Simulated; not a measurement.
# Ta on Al(111), half in the top layer, both faces: core shifts and d bands, part 4 of 4

How do strain and neighbours shift the levels in Ta on Al(111), half in the top layer, both faces? Spin–orbit coupling is left out of the bands throughout.

DFT, PBEsol, plane-wave PAW, default files, scalar-relativistic.

So far, work function, upper face (eV): step 2 (the clean face) 4.16; step 3 (relaxing the atoms) 4.55; step 4 (bands by layer) 4.52.

**5. Core levels by total-energy differences**

XPS shifts tell sites apart. Each chosen atom gets a core hole in a self-consistent pass of its own.

Contents of input.yaml:

```yaml
crystal:
  lattice:
    - [5.713422792, 0.0, 0.0]
    - [2.856711396, 4.9479692804, 0.0]
    - [0.0, 0.0, 23.3299803501]
  atoms:
    - { symbol: Ta_h, position: [0.0180090396, -0.0360180792, 0.6867161165] }
    - { symbol: Ta_h, position: [0.5180090396, -0.0360180792, 0.6867161165] }
    - { symbol: Al_h, position: [0.018706379, 0.462587242, 0.7047392492] }
    - { symbol: Al_h, position: [0.518706379, 0.462587242, 0.7047392492] }
    - { symbol: Al_h, position: [0.8353539695, 0.3292920611, 0.5998845371] }
    - { symbol: Al, position: [0.3353539695, 0.3292920611, 0.5998845371] }
    - { symbol: Al, position: [0.8371698284, 0.8256603433, 0.5944058565] }
    - { symbol: Al, position: [0.3371698284, 0.8256603433, 0.5944058565] }
    - { symbol: Al_h, position: [0.1666666667, 0.1666666667, 0.5] }
    - { symbol: Al, position: [0.6666666667, 0.1666666667, 0.5] }
    - { symbol: Al, position: [0.1666666667, 0.6666666667, 0.5] }
    - { symbol: Al, position: [0.6666666667, 0.6666666667, 0.5] }
    - { symbol: Al, position: [-0.0020206361, 0.0040412723, 0.4001154629] }
    - { symbol: Al, position: [0.4979793639, 0.0040412723, 0.4001154629] }
    - { symbol: Al, position: [-0.003836495, 0.5076729901, 0.4055941435] }
    - { symbol: Al, position: [0.496163505, 0.5076729901, 0.4055941435] }
    - { symbol: Ta, position: [0.8153242937, 0.3693514126, 0.3132838835] }
    - { symbol: Ta, position: [0.3153242937, 0.3693514126, 0.3132838835] }
    - { symbol: Al, position: [0.8146269543, 0.8707460913, 0.2952607508] }
    - { symbol: Al, position: [0.3146269543, 0.8707460913, 0.2952607508] }
kpoints:
  mp_grid: { grid: [12, 12, 1] }
scf:
  occupations: { method: fermi_dirac, width: 0.05 }
  n_extra_bands: 16
hamiltonian:
  xc: pbesol
  pseudopotentials: { kind: paw }
output:
  forces: true
  write_potential: true
  volumetric_format: []
  core_levels:
    shells: { Al_h: "2p", Ta_h: "4f" }
    counted_from: fermi_level
    add_spin: false
```

The run is started by

```bash
> dft run input.yaml --threads 4 --pin off --max-ram 12288MiB --backend cpu --events-out ev --progress --plain --runs-dir out
```

Numbers of over 12 decimals in the logs are rounded to 6 here.

The program printed:

```text
[...]
Crystal: 20 atoms, lattice volume = 659.535 Å³
Basis set: ecut = 420 eV, 12941 PW (Γ), exchange–correlation on 80×80×320 points (8 copies of the dense FFT grid, shifted against one another)
Bands: 66, of which v1, the nominal top of the filled ones, is band 50 counted from 1 (49 counted from 0)
Symmetry: 1 space group operations
[...]
k-points: 74 of 144 (time reversal used)
[...]
SCF iter   1: F=—  HF=-47614.317469 eV  |F-HF|=—  |Δ(HF+E_count)|=         —  Δρ=4.99e-3  dr2=2.92e0  ethr=1.77e-3  ⟨swp⟩=9.4  Hψ=26979  notcnv=0  defer=35
[...]
SCF iter   8: F=-47614.185457 eV  HF=-47614.185457 eV  |F-HF|=1.17e-8  |Δ(HF+E_count)|=   1.60e-7  Δρ=1.05e-6  dr2=2.65e-8  ethr=1.00e-10  ⟨swp⟩=25.1  Hψ=45532  notcnv=0
SCF 1 converged in 8 iterations: F = -47614.185457 eV  dr2 = 2.65e-8
[...]
── core hole 1/6: 4f of Ta_h 0 ──
── 4f of Ta_h 0: 23.130 eV over the cell without the hole, in 9 iterations ──
── core hole 2/6: 4f of Ta_h 1 ──
── 4f of Ta_h 1: 23.130 eV over the cell without the hole, in 9 iterations ──
── core hole 3/6: 2p of Al_h 2 ──
── 2p of Al_h 2: 72.305 eV over the cell without the hole, in 9 iterations ──
── core hole 4/6: 2p of Al_h 3 ──
── 2p of Al_h 3: 72.305 eV over the cell without the hole, in 9 iterations ──
── core hole 5/6: 2p of Al_h 4 ──
── 2p of Al_h 4: 72.602 eV over the cell without the hole, in 9 iterations ──
── core hole 6/6: 2p of Al_h 8 ──
── 2p of Al_h 8: 72.657 eV over the cell without the hole, in 9 iterations ──
SCF converged after 8 iterations
Free energy (F): -47614.185457 eV
[...]
Internal energy: -47614.112183 eV  (E = F + TS)
E sigma→0 (E₀):  -47614.148820 eV
Entropy (-TS):   -0.073273 eV (-3.664 meV/atom)
Fermi energy:    2.953948 eV
[...]
--- Forces (eV/Å), atoms counted from 1 ---
  atom   1  Ta_h     0.00000017     0.00076951     0.02861722
  atom   2  Ta_h    -0.00000015     0.00076937     0.02861710
  atom   3  Al_h    -0.00000009    -0.00610006     0.01704611
  atom   4  Al_h     0.00000008    -0.00609996     0.01704610
  atom   5  Al_h    -0.00000001     0.00887877     0.02852579
  atom   6  Al      -0.00000002     0.00887869     0.02852578
  atom   7  Al      -0.00000007     0.02006093     0.02671134
  atom   8  Al       0.00000011     0.02006096     0.02671144
  atom   9  Al_h     0.00000002     0.00000151     0.00000348
  atom  10  Al      -0.00000002     0.00000148     0.00000353
  atom  11  Al      -0.00000002    -0.00000160     0.00000132
  atom  12  Al       0.00000001    -0.00000158     0.00000135
  atom  13  Al       0.00000008    -0.00888346    -0.02852563
  atom  14  Al      -0.00000005    -0.00888336    -0.02852568
  atom  15  Al       0.00000006    -0.02005752    -0.02671296
  atom  16  Al      -0.00000009    -0.02005740    -0.02671290
  atom  17  Ta       0.00000017    -0.00075317    -0.02862047
  atom  18  Ta      -0.00000020    -0.00075311    -0.02862034
  atom  19  Al       0.00000007     0.00608760    -0.01704689
  atom  20  Al      -0.00000006     0.00608772    -0.01704686
  max |Σ_I F_I| component: 5.31e-6 eV/Å
--- Band table (eV; the first three rows and the last of 74) ---
  k-point 0: bands = [... 46 lower, 2.1734, 2.3893, 2.3917, 2.7076, 2.7806, 2.9593, 2.9845, 3.1135, ... 12 higher]
  k-point 1: bands = [... 46 lower, 2.1539, 2.3509, 2.3669, 2.7845, 2.8862, 2.9421, 3.0174, 3.3049, ... 12 higher]
  k-point 2: bands = [... 46 lower, 2.1714, 2.2635, 2.4356, 2.4402, 2.6350, 3.2064, 3.2317, 3.7929, ... 12 higher]
  k-point 73: bands = [... 46 lower, 2.4518, 2.4518, 2.7303, 2.7303, 3.0820, 3.0820, 3.3524, 3.3524, ... 12 higher]
--- Core levels from the Fermi level (as output.core_levels.counted_from types it; a hole's nearest image at 5.7 Å) ---
  the holes have no spin, as output.core_levels.add_spin types it
  atom         alike  shell      binding/eV   shift/eV difference/eV images/eV   SCF
  Ta_h 0           1     4f          23.130     +0.000        23.130         –     9
  Ta_h 1           1     4f          23.130     -0.000        23.130         –     9
  Al_h 2           1     2p          72.305     +0.000        72.305         –     9
  Al_h 3           1     2p          72.305     -0.000        72.305         –     9
  Al_h 4           1     2p          72.602     +0.297        72.602         –     9
  Al_h 8           1     2p          72.657     +0.352        72.657         –     9
  the dataset of Ta_h with a 4f hole: scattering error 0.245 eV; outside its bounds: its channels together can move a line by 0.249 eV; free atom: scalar-relativistic, large and small components
  the two lines of Ta_h's 4f: 4f5/2 +1.080 eV and 4f7/2 -0.810 eV off its levels, 3 : 4 in strength
  the dataset of Al_h with a 2p hole: scattering error 0.001 eV (0.004 eV in the local channel); free atom: scalar-relativistic, large and small components
  the two lines of Al_h's 2p: 2p1/2 +0.276 eV and 2p3/2 -0.138 eV off its levels, 1 : 2 in strength
```

The job ended after 15 min (4 threads of Arm Neoverse V1, shared host; peak memory 2.8 GiB; 60 min of CPU time).

Numbers from this step:

| Property | Result |
| --- | --- |
| symmetry operations | 1 |

Levels are total-energy differences with one electron taken from the core. The electron goes to the Fermi level, so the difference is a binding energy from E_F. The hole's nearest image is 5.7 Å away, and the holes carry no spin, so absolute levels are rough.

```
atom   region  shell  level (eV)  shift (eV)  potential at nucleus, shift (V)   j lines (eV)                 doubts
 Ta1  layer 1     4f       23.13       +0.00                            +0.00  24.21 / 22.32  dataset error 0.25 eV
 Ta2  layer 1     4f       23.13       +0.00                            +0.00  24.21 / 22.32  dataset error 0.25 eV
 Al3  layer 1     2p       72.31       -0.35                            -0.50  72.58 / 72.17                      -
 Al4  layer 1     2p       72.31       -0.35                            -0.50  72.58 / 72.17                      -
 Al5  layer 2     2p       72.60       -0.05                            -0.10  72.88 / 72.46                      -
 Al9  layer 3     2p       72.66       +0.00                            +0.00  72.93 / 72.52                      -
```

Levels of p, d and f shells are means over their two j lines, weighted by degeneracy; the splitting comes from the atom's own solve. Shifts count from the last listed atom of each element. A higher potential at the nucleus binds core electrons more tightly, so that column is a rough initial-state shift.

The Ta 4f lines of the listed atoms alone (other atoms of the cell aren't counted), as Gaussians 0.3 eV wide, no depth weighting. The intensity by Ta 4f level; read off at these points:

```
Ta 4f level (eV)  intensity (%)
           21.60              0
           21.80         0.0242
           22.00           4.29
           22.20           64.0
           22.31           99.6
           22.40           82.3
           22.60           9.04
           22.80         0.0870
           23.00              0
           23.20              0
           23.40              0
           23.60         8.1e-4
           23.80          0.434
           24.00           19.4
           24.20           74.7
           24.40           24.7
           24.60          0.710
           24.80        0.00177
```

The Al 2p lines of the listed atoms alone (other atoms of the cell aren't counted), as Gaussians 0.5 eV wide, no depth weighting. Table of intensity by Al 2p level; read off at these points:

```
Al 2p level (eV)  intensity (%)
           71.20        0.00171
           71.30         0.0130
           71.40         0.0801
           71.50          0.391
           71.60           1.54
           71.70           4.89
           71.80           12.5
           71.90           25.9
           72.00           44.2
           72.10           63.6
           72.20           80.2
           72.30           92.1
           72.40           99.0
           72.45          100.0
           72.50           99.0
           72.60           90.5
           72.70           75.8
           72.80           59.3
           72.90           44.5
           73.00           31.5
           73.10           20.1
           73.20           11.1
           73.30           5.08
           73.40           1.91
           73.50          0.578
           73.60          0.141
           73.70         0.0280
           73.80        0.00442
```

**6. Maps in the surface zone**

Analysers record intensity over the zone at fixed energy, so the same weights are taken on a square grid of wave vectors.

Contents of input.yaml:

```yaml
crystal:
  lattice:
    - [5.713422792, 0.0, 0.0]
    - [2.856711396, 4.9479692804, 0.0]
    - [0.0, 0.0, 23.3299803501]
  atoms:
    - { symbol: Ta, position: [0.0180090396, -0.0360180792, 0.6867161165] }
    - { symbol: Ta, position: [0.5180090396, -0.0360180792, 0.6867161165] }
    - { symbol: Al, position: [0.018706379, 0.462587242, 0.7047392492] }
    - { symbol: Al, position: [0.518706379, 0.462587242, 0.7047392492] }
    - { symbol: Al, position: [0.8353539695, 0.3292920611, 0.5998845371] }
    - { symbol: Al, position: [0.3353539695, 0.3292920611, 0.5998845371] }
    - { symbol: Al, position: [0.8371698284, 0.8256603433, 0.5944058565] }
    - { symbol: Al, position: [0.3371698284, 0.8256603433, 0.5944058565] }
    - { symbol: Al, position: [0.1666666667, 0.1666666667, 0.5] }
    - { symbol: Al, position: [0.6666666667, 0.1666666667, 0.5] }
    - { symbol: Al, position: [0.1666666667, 0.6666666667, 0.5] }
    - { symbol: Al, position: [0.6666666667, 0.6666666667, 0.5] }
    - { symbol: Al, position: [-0.0020206361, 0.0040412723, 0.4001154629] }
    - { symbol: Al, position: [0.4979793639, 0.0040412723, 0.4001154629] }
    - { symbol: Al, position: [-0.003836495, 0.5076729901, 0.4055941435] }
    - { symbol: Al, position: [0.496163505, 0.5076729901, 0.4055941435] }
    - { symbol: Ta, position: [0.8153242937, 0.3693514126, 0.3132838835] }
    - { symbol: Ta, position: [0.3153242937, 0.3693514126, 0.3132838835] }
    - { symbol: Al, position: [0.8146269543, 0.8707460913, 0.2952607508] }
    - { symbol: Al, position: [0.3146269543, 0.8707460913, 0.2952607508] }
kpoints:
  mp_grid: { grid: [12, 12, 1] }
scf:
  occupations: { method: fermi_dirac, width: 0.05 }
  n_extra_bands: 20
hamiltonian:
  xc: pbesol
  pseudopotentials: { kind: paw }
output:
  forces: true
  write_potential: true
  volumetric_format: []
  eigenstates:
    kpoints:
      - [-0.4321782, 0.0436082, 0.0]
      - [-0.2889604, 0.1152172, 0.0]
      - [-0.1457426, 0.186826, 0.0]
      - [-0.0025248, 0.258435, 0.0]
      - [0.140693, 0.3300438, 0.0]
      - [0.283911, 0.4016528, 0.0]
      # [... 113 more points ...]
      - [-0.1432178, -0.071609, 0.0]
      - [0.0, 0.0, 0.0]
    e_range: [-3.0, 1.5]
    unfold:
      supercell_matrix: [[2, 0, 0], [0, 2, 0], [0, 0, 1]]
      layers:
        axis: 3
        edges: [0.123808, 0.429195, 0.429295, 0.570703, 0.570803, 0.876191]
```

The program printed:

```text
[...]
Crystal: 20 atoms, lattice volume = 659.535 Å³
Basis set: ecut = 420 eV, 12941 PW (Γ), exchange–correlation on 80×80×320 points (8 copies of the dense FFT grid, shifted against one another)
Bands: 70, of which v1, the nominal top of the filled ones, is band 50 counted from 1 (49 counted from 0)
Symmetry: 8 space group operations
[...]
k-points: 43 of 144
[...]
SCF iter   1: F=—  HF=-47614.317745 eV  |F-HF|=—  |Δ(HF+E_count)|=         —  Δρ=5.00e-3  dr2=2.93e0  ethr=1.77e-3  ⟨swp⟩=9.0  Hψ=16320  notcnv=0  defer=80
[...]
SCF iter   8: F=-47614.185457 eV  HF=-47614.185457 eV  |F-HF|=2.35e-8  |Δ(HF+E_count)|=   1.25e-7  Δρ=1.10e-6  dr2=3.78e-8  ethr=1.00e-10  ⟨swp⟩=26.8  Hψ=28420  notcnv=0
SCF 1 converged in 8 iterations: F = -47614.185457 eV  dr2 = 3.78e-8
[...]
SCF converged after 8 iterations
Free energy (F): -47614.185457 eV
[...]
Internal energy: -47614.112183 eV  (E = F + TS)
E sigma→0 (E₀):  -47614.148820 eV
Entropy (-TS):   -0.073274 eV (-3.664 meV/atom)
Fermi energy:    2.953946 eV
[...]
--- Forces (eV/Å), atoms counted from 1 ---
  atom   1  Ta     0.00000000     0.00075132     0.02863768
  atom   2  Ta     0.00000000     0.00075132     0.02863768
  atom   3  Al     0.00000000    -0.00608653     0.01705107
  atom   4  Al     0.00000000    -0.00608653     0.01705107
  atom   5  Al     0.00000000     0.00888553     0.02852139
  atom   6  Al     0.00000000     0.00888553     0.02852139
  atom   7  Al     0.00000000     0.02005589     0.02671111
  atom   8  Al     0.00000000     0.02005589     0.02671111
  atom   9  Al     0.00000000     0.00000000     0.00000000
  atom  10  Al     0.00000000     0.00000000    -0.00000000
  atom  11  Al     0.00000000     0.00000000     0.00000000
  atom  12  Al     0.00000000     0.00000000     0.00000000
  atom  13  Al    -0.00000000    -0.00888553    -0.02852139
  atom  14  Al    -0.00000000    -0.00888553    -0.02852139
  atom  15  Al    -0.00000000    -0.02005589    -0.02671111
  atom  16  Al    -0.00000000    -0.02005589    -0.02671111
  atom  17  Ta    -0.00000000    -0.00075132    -0.02863768
  atom  18  Ta    -0.00000000    -0.00075132    -0.02863768
  atom  19  Al     0.00000000     0.00608653    -0.01705107
  atom  20  Al     0.00000000     0.00608653    -0.01705107
  max |Σ_I F_I| component: 4.51e-17 eV/Å
--- Band table (eV; the first three rows and the last of 43) ---
  k-point 0: bands = [... 46 lower, 2.1734, 2.3893, 2.3917, 2.7076, 2.7806, 2.9593, 2.9845, 3.1135, ... 16 higher]
  k-point 1: bands = [... 46 lower, 2.1539, 2.3509, 2.3669, 2.7845, 2.8862, 2.9421, 3.0174, 3.3049, ... 16 higher]
  k-point 2: bands = [... 46 lower, 2.1714, 2.2635, 2.4356, 2.4402, 2.6350, 3.2064, 3.2317, 3.7929, ... 16 higher]
  k-point 42: bands = [... 46 lower, 2.5739, 2.7567, 2.7983, 2.8190, 3.1734, 3.2226, 3.2888, 3.5808, ... 16 higher]
```

Wall time 3.1 min (4 threads); peak memory 3.3 GiB; 12 min of CPU time.

Numbers from this step:

| Property | Result |
| --- | --- |
| symmetry operations | 8 |

A(k, E = +0.00 eV), top over kx and ky. Zero: Fermi level; centre [0, 0, 0]; axes [1, 0, 0], [0, 1, 0].

Ten even steps from '0' (0.16 eV⁻¹) to '9' (1.27 eV⁻¹):
```
221025632111236520122
103252432222234252301
123035443111344530321
103252431111134252301
221025533212335520122
211422356444653224112
301910472121274019103
322411234323432114223
562012212212212210265
425230100111001032524
453032110000011230354
425230100111001032524
562012212212212210265
322411234323432114223
301910472121274019103
211422356444653224112
221025533212335520122
103252431111134252301
123035443111344530321
103252432222234252301
221025632111236520122
```
Columns: kx (Å⁻¹) from -1.57 to 1.57; rows upwards: ky (Å⁻¹) from -1.57 to 1.57.

A(k, E = -0.50 eV), top over kx and ky. Zero: Fermi level; centre [0, 0, 0]; axes [1, 0, 0], [0, 1, 0].

Ten even steps from '_' (0.15 eV⁻¹) to '@' (1.44 eV⁻¹):
```
==--::::==**%%##++==--==++##%%**==::::--==
----....::****##**********##****::....----
--....----::**##++%%@@%%++##**::----....--
--::....::++**##**********##**++::....::--
==--::--==++%%%%++==--==++%%%%++==--::--==
++::::::++==####::......::####==++::::::++
====++::++==--==::______::==--==++::++====
##==++::::::++--..______..--++::::::++==##
%%**==--::--==::::::..::::::==--::--==**%%
****--....::------::..::------::....--****
**::----....----==::::::==----....----::**
****--....::------::..::------::....--****
%%**==--::--==::::::..::::::==--::--==**%%
##==++::::::++--..______..--++::::::++==##
====++::++==--==::______::==--==++::++====
++::::::++==####::......::####==++::::::++
==--::--==++%%%%++==--==++%%%%++==--::--==
--::....::++**##**********##**++::....::--
--....----::**##++%%@@%%++##**::----....--
----....::****##**********##****::....----
==--::::==**%%##++==--==++##%%**==::::--==
```
Columns: kx (Å⁻¹) from -1.57 to 1.57; rows upwards: ky (Å⁻¹) from -1.57 to 1.57.

Levels are drawn here with a half width of 0.2 eV, so heights of A(k,E) don't compare between steps with other widths.

In the map at +0.00 eV the intensity peaks 1.27 Å⁻¹ from the map's centre (the map runs past the first zone), and 67 % of the points pass 30 % of that peak; the grid step of 0.16 Å⁻¹ is coarse against sharp contours.

**7. Outcome**

```yaml
work_function: 4.52 eV
change_from_the_clean_face: +0.36 eV
states_held_at_the_top: 0.01 eV at M (47 % on each face); 0.03 eV at M (48 % on each face); -0.65 eV at K (48 % on each face); 1.08 eV at Γ (47 % on each face)
ta_5d_centre_of_the_filled_part_above_minus_10_ev_from_the_plotted_curve_layer_1: -1.88 eV
al_core_shifts_among_the_listed_atoms_from_the_last_listed_one: -0.35 to +0.00 eV
```

**Reading.** The Fermi level of Ta on Al(111), half in the top layer, both faces lies 4.52 eV below the vacuum, a change of +0.36 eV from the clean face. 6 levels of weight over 0.3 between −3.0 and 3.0 eV at the labelled points keep to the outer layers (over 36 % in the top region, under 6 % in the middle), as surface states do (in so thin a slab a quantum-well level with a node in the middle can look the same); of these the nearest to the zero is at 0.01 eV (M). Core shifts: Al -0.35 to +0.00 eV. Among the sites run, the most bound Al 2p level is that of Al9 (layer 3), bonded to 12 Al; the least bound, 0.35 eV shallower, that of Al4 (layer 1), tied with Al3, bonded to 5 Al and 4 Ta. At 21.2 eV the valence spectrum has its highest listed peak within 10.8 eV at 0.8 eV (Ta 5d). At 1486.7 eV the valence spectrum has its highest listed peak within 12.4 eV at 0.8 eV (Ta 5d). The shell named is the one with most of the intensity, cross sections included, not always the one with most states there. Spin–orbit coupling is left out, which matters for the heavy atoms here. The slab's own atoms span 9.6 Å, so bulk bands appear as a few quantum-well levels, and states of the two faces can mix.

[Logs are printed without paths, hosts, clocks, repeated set-up lines and the standing remarks that a program may print on its own settings, such as how far it seeks lower states.]

[Hosts, paths, dates, database ids (printed as entryN), source tags and the programs' standing remarks are cut or masked in the printed files.]

[Maps of the electrostatic potential energy from the program leave out the sawtooth potential of an applied field or a dipole correction, so their vacuum need not be flat; work functions include it.]
